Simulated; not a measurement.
The system is bond stretched by 2.5 Å, between Cu atomic chains.

The cell holds 36 atoms: 36 Cu. Cell: a = 6.000 Å, b = 6.000 Å, c = 97.000 Å, α = 90.0°, β = 90.0°, γ = 90.0°. Electrodes: Cu atomic chain; the apex atoms were set 4.800 Å apart. Regions: lower lead, 18 atoms (18 Cu); upper lead, 18 atoms (18 Cu). Vacuum lies along a, b and c.

Method: DFT PBE, plane waves, PAW; current against voltage, self-consistent under bias. Run with lead atoms 18, molecule bond stretched by 2.5 A, cutoff 340 eV, 1×1×1 k-mesh, Fermi-Dirac occupations, smearing width 0.1 eV, electrode Cu atomic chain, PAW set soft 2.

Bias 0 V.

What does the calculation give for the transmission and channels at 0 V against energy?

Each channel passes at most one electron wave, so a value between whole numbers means that at least one channel is partly reflected. The transmission at the mean Fermi level comes to 0.0999 (transmission), 3 (channels, lower lead) and 3 (channels, upper lead).

Bias 0 V. Transmission and channels at 0 V against energy, zero at the mean Fermi level:

| energy (eV) | transmission | channels, lower lead | channels, upper lead |
| --- | --- | --- | --- |
| -0.259 | 0.0828 | 4 | 4 |
| -0.233 | 0.0880 | 4 | 4 |
| -0.207 | 0.0936 | 4 | 4 |
| -0.181 | 0.100 | 4 | 4 |
| -0.155 | 0.111 | 4 | 4 |
| -0.129 | 0.136 | 4 | 4 |
| -0.103 | 0.126 | 4 | 4 |
| -0.078 | 0.108 | 4 | 4 |
| -0.052 | 0.0999 | 4 | 4 |
| -0.026 | 0.0990 | 4 | 4 |
| 0.000 | 0.0999 | 3 | 3 |
| 0.026 | 0.101 | 3 | 3 |
| 0.052 | 0.101 | 1 | 1 |
| 0.078 | 0.101 | 1 | 1 |
| 0.103 | 0.102 | 1 | 1 |
| 0.129 | 0.101 | 1 | 1 |
| 0.155 | 0.101 | 1 | 1 |
| 0.181 | 0.101 | 1 | 1 |
| 0.207 | 0.101 | 1 | 1 |
| 0.233 | 0.100 | 1 | 1 |
| 0.259 | 0.0999 | 1 | 1 |

The run (SCF and current under bias, PBE, Cu, 36 atoms, k-mesh 1×1×1, cutoff 340 eV) took 67 min on 4 threads of Arm Neoverse V1, shared host.

[Hosts, paths, dates, database ids (printed as entryN), source tags and the programs' standing remarks are cut or masked in the printed files.]
